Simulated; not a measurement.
## Ionisation potential and electron affinity of MoSeS (2H monolayer)

Wanted: ionisation potential and electron affinity of MoSeS (2H monolayer) from density functionals and G0W0.

Calculated with an electronic-structure code; density functionals and G0W0, plane waves, PAW, Coulomb interaction cut off across the vacuum.

Most raw output is cut from this account.

### Step 1. The starting structure

The cell holds 3 atoms: 1 Mo, 1 S and 1 Se. Cell: a = 3.181 Å, b = 3.181 Å, c = 29.600 Å, α = 90.0°, β = 90.0°, γ = 120.0°. It derives from Mo1S1Se1. Vacuum lies along c.

The structure was relaxed with LDA. The runs that relaxed it are not among those shown. The Coulomb interaction is cut off across the vacuum.

### Step 2. LDA, 9×9×1 mesh

The cheap functional maps the bands first; the places of the edges decide which points the dearer methods must see.

This step: DFT, LDA, plane waves, PAW; PAW set soft_1.

input.yaml reads:

```yaml
crystal:
  lattice:
    - [3.1812611196, 0.0, 0.0]
    - [-1.5906305598, 2.7550529456, 0.0]
    - [0.0, 0.0, 29.6]
  atoms:
    - { symbol: Mo, position: [0.3333333333, 0.6666666667, 0.502891074] }
    - { symbol: S, position: [0.6666666667, 0.3333333333, 0.5542045158] }
    - { symbol: Se, position: [0.6666666667, 0.3333333333, 0.4457954842] }
  periodic: [true, true, false]
kpoints:
  mp_grid: { grid: [9, 9, 1] }
  band_path:
    path:
      - [0, 0, 0]
      - [0.5, 0, 0]
      - [0.3333333333333, 0.3333333333333, 0]
      - [0, 0, 0]
    npoints: 10
hamiltonian:
  xc: lda
  pseudopotentials: { kind: paw, paw: { folder: soft_1 }, xc_functional: pbe }
scf:
  occupations: { method: fermi_dirac, width: 0.02 }
  n_extra_bands: 5
output:
  eigenvalues: true
  forces: true
  stress: true
  write_density: true
  write_potential: true
  elf: true
  volumetric_format: npy
```

On the command line:

```console
$ dft run input.yaml --threads 2 --pin off --max-ram 92160MiB --backend cuda --events-out ev --progress --plain --runs-dir out --devices 1 --max-vram 13GiB
```

The job ended after 15 s (1 × NVIDIA H100 80GB HBM3 (shared by 6 runs) with 2 threads of AMD EPYC 7R13 (Zen 3), shared host; peak memory 0.99 GiB).

Numbers from this step:

| Quantity | Value |
| --- | --- |
| filled bands | 18 |
| gap | 1.755 eV |
| valence top at | K |
| conduction bottom at | K |
| least direct gap | 1.755 eV |
| cell height | 29.60 Å |
| thickness between outer atoms | 3.209 Å |
| ionisation potential (top face) | 6.249 eV |
| electron affinity (top face) | 4.494 eV |

The gap is direct, at (0.333, 0.333, 0.000).

Table of planar mean of the electrostatic potential energy by height above the sheet's middle:

| height above the sheet's middle (Å) | planar mean of the electrostatic potential energy (eV) |
| --- | --- |
| -8.5 | -0.365 |
| -8.0 | -0.365 |
| -7.5 | -0.365 |
| -7.0 | -0.365 |
| -6.5 | -0.365 |
| -6.0 | -0.365 |
| -5.5 | -0.365 |
| -5.0 | -0.367 |
| -4.5 | -0.375 |
| -4.0 | -0.408 |
| -3.5 | -0.565 |
| -3.0 | -1.27 |
| -2.5 | -4.54 |
| -2.0 | -9.37 |
| -1.5 | -9.52 |
| -1.0 | -11.1 |
| -0.5 | -15.4 |
| 0.0 | -23.3 |
| 0.5 | -18.8 |
| 1.0 | -12.7 |
| 1.5 | -14.3 |
| 2.0 | -11.1 |
| 2.5 | -2.79 |
| 3.0 | -0.290 |
| 3.5 | 0.227 |
| 4.0 | 0.336 |
| 4.5 | 0.358 |
| 5.0 | 0.363 |
| 5.5 | 0.364 |
| 6.0 | 0.364 |
| 6.5 | 0.365 |
| 7.0 | 0.365 |
| 7.5 | 0.365 |
| 8.0 | 0.365 |
| 8.5 | 0.365 |

### Step 3. HSE06, 9×9×1 mesh

HSE06 mixes in a quarter of exact exchange at short range. Exchange couples all pairs of k points, which makes a full band path dear, so levels are read on the mesh and at chosen points.

This step: DFT, HSE06, plane waves, PAW; PAW set soft_1.

input.yaml reads:

```yaml
crystal:
  lattice:
    - [3.1812611196, 0.0, 0.0]
    - [-1.5906305598, 2.7550529456, 0.0]
    - [0.0, 0.0, 29.6]
  atoms:
    - { symbol: Mo, position: [0.3333333333, 0.6666666667, 0.502891074] }
    - { symbol: S, position: [0.6666666667, 0.3333333333, 0.5542045158] }
    - { symbol: Se, position: [0.6666666667, 0.3333333333, 0.4457954842] }
  periodic: [true, true, false]
kpoints:
  mp_grid: { grid: [9, 9, 1] }
  band_path:
    path: [[0.0, 0.0, 0.0], [0.5, 0.0, 0.0], [0.3333333333, 0.3333333333, 0.0]]
    npoints: 1
hamiltonian:
  xc: hse06
  pseudopotentials: { kind: paw, paw: { folder: soft_1 } }
scf:
  occupations: { method: fixed }
  n_extra_bands: 5
output:
  eigenvalues: true
  write_density: true
  write_potential: true
  elf: true
  volumetric_format: npy
```

Elapsed: 23 s, on 1 × NVIDIA H100 80GB HBM3 (shared by 6 runs) with 2 threads; peak memory 1.6 GiB.

This step gave:

```
gap                             : 2.241 eV
valence top at                  : K
conduction bottom at            : K
least direct gap                : 2.241 eV
cell height                     : 29.60 Å
thickness between outer atoms   : 3.209 Å
ionisation potential (top face) : 6.434 eV
electron affinity (top face)    : 4.193 eV
exact-exchange fraction         : 0.25
```

The gap stands +0.49 eV against LDA.

### Step 4. G0W0@LDA, 172 bands, 9×9×1 mesh

Now the one-shot GW correction: screening in the RPA, then the self-energy of the levels asked for. This step takes PAW set soft_1 files.

This step: G0W0 on LDA, plane waves, PAW; PAW set soft_1.

input.yaml reads:

```yaml
crystal:
  lattice:
    - [3.1812611196, 0.0, 0.0]
    - [-1.5906305598, 2.7550529456, 0.0]
    - [0.0, 0.0, 29.6]
  atoms:
    - { symbol: Mo, position: [0.3333333333, 0.6666666667, 0.502891074] }
    - { symbol: S, position: [0.6666666667, 0.3333333333, 0.5542045158] }
    - { symbol: Se, position: [0.6666666667, 0.3333333333, 0.4457954842] }
  periodic: [true, true, false]
kpoints:
  mp_grid: { grid: [9, 9, 1] }
hamiltonian:
  xc: lda
  pseudopotentials: { kind: paw, paw: { folder: soft_1 }, xc_functional: pbe }
scf:
  occupations: { method: fixed }
gw:
  n_empty_bands: 154
  ecut_chi: 41
  qp_bands: [v2, c2]
  qp_kpoints: band_edges
  screening: { model: contour_deformation }
```

Elapsed: 20 s, on 1 × NVIDIA H100 80GB HBM3 (shared by 6 runs) with 2 threads; peak memory 1.3 GiB; 27 s of CPU time.

This step gave:

| Property | Result |
| --- | --- |
| bands summed | 172 |
| plane waves in the screening matrix | 169 |
| G0W0 gap on the mesh | 2.395 eV |
| k of the valence top | 0.3333, 0.3333, 0 |
| k of the conduction bottom | 0.1111, 0.2222, 0 |
| starting gap on the mesh | 1.755 eV |
| least direct G0W0 gap on the computed points | 2.490 eV |

The gap on the mesh goes from 1.76 eV to 2.40 eV, a correction of +0.64 eV, though a band edge has moved to another state.

### Step 5. G0W0@LDA, 400 bands, 9×9×1 mesh

Another rung: the empty bands reach about as high as the screening cutoff, so the two stay in balance.

input.yaml, as its differences from that of step 4:

```diff
@@ -17,5 +17,6 @@
   occupations: { method: fixed }
+  convergence: { dr2_threshold: 1.0e-10 }
 gw:
-  n_empty_bands: 154
-  ecut_chi: 41
+  n_empty_bands: 382
+  ecut_chi: 75.0
   qp_bands: [v2, c2]
```

The job ended after 91 s (1 × NVIDIA H100 80GB HBM3 (shared by 6 runs) with 2 threads; peak memory 1.9 GiB).

Numbers from this step:

* bands summed: 400
* plane waves in the screening matrix: 365
* G0W0 gap on the mesh: 2.431 eV
* k of the valence top: 0.3333, 0.3333, 0
* k of the conduction bottom: 0.1111, 0.2222, 0
* starting gap on the mesh: 1.755 eV
* least direct G0W0 gap on the computed points: 2.476 eV

Against the run with 9×9×1 mesh, 154 empty bands, screening to 41 eV, PAW set soft_1 files, the gap moves by +0.04 eV.

### Step 6. Edges on one scale

Energies in eV below the vacuum level of the top face. Times are wall times on 1 × NVIDIA H100 80GB HBM3 (shared by 6 runs) with 2 threads of AMD EPYC 7R13 (Zen 3), shared host, good to a factor of about two.

| level | mesh | ionisation potential | electron affinity | difference | time |
| --- | --- | --- | --- | --- | --- |
| LDA | 9×9×1 | 6.25 | 4.49 | 1.76 | 15 s |
| HSE06 | 9×9×1 | 6.43 | 4.19 | 2.24 | 23 s |
| G0W0@LDA, 172 bands | 9×9×1 | 5.71 | 3.31 | 2.40 | 20 s |
| G0W0@LDA, 400 bands | 9×9×1 | 6.03 | 3.60 | 2.43 | 91 s |

### Step 7. Results

| Property | Result |
| --- | --- |
| LDA | IP 6.25 eV, EA 4.49 eV |
| HSE06 | IP 6.43 eV, EA 4.19 eV |
| G0W0@LDA, 400 bands (short of the band limit) | IP 6.03 eV, EA 3.60 eV |
| estimated G0W0 limit | IP 6.27 eV, EA 3.82 eV |
| known limits | not at the basis limit; coarse mesh for a sheet; no spin-orbit coupling |

From 172 to 400 bands the ionisation potential grows by +0.32 eV while the gap changes by +0.04 eV. A line in one over the bands estimates limits of 6.27 eV and 3.82 eV. The sheet has a dipole: the vacuum levels of its two faces differ (by 0.73 eV in one of the runs), so the bottom face's values shift. Absolute G0W0 levels, the valence edge above all, usually converge more slowly with bands than the gap, and all values hold for this one mesh. The mesh in the plane is coarse for a sheet; gap and any exciton binding can still move on denser ones. The many-body steps are scalar-relativistic: spin-orbit coupling is not in them.

[Paths, hosts, dates, memory and timing lines, banners, echoed tables and standing remarks are left out of the program output.]

[Logs are printed without paths, hosts, clocks, repeated set-up lines and the standing remarks that a program may print on its own settings, such as how far it seeks lower states.]

[Runs of the session that timed out or met a known fault of the program may be left out.]

[Cells called generated may have been cut or substituted from an entry of the Crystallography Open Database or the Materials Project.]

[Hosts, paths, dates, database ids (printed as entryN), source tags and the programs' standing remarks are cut or masked in the printed files.]
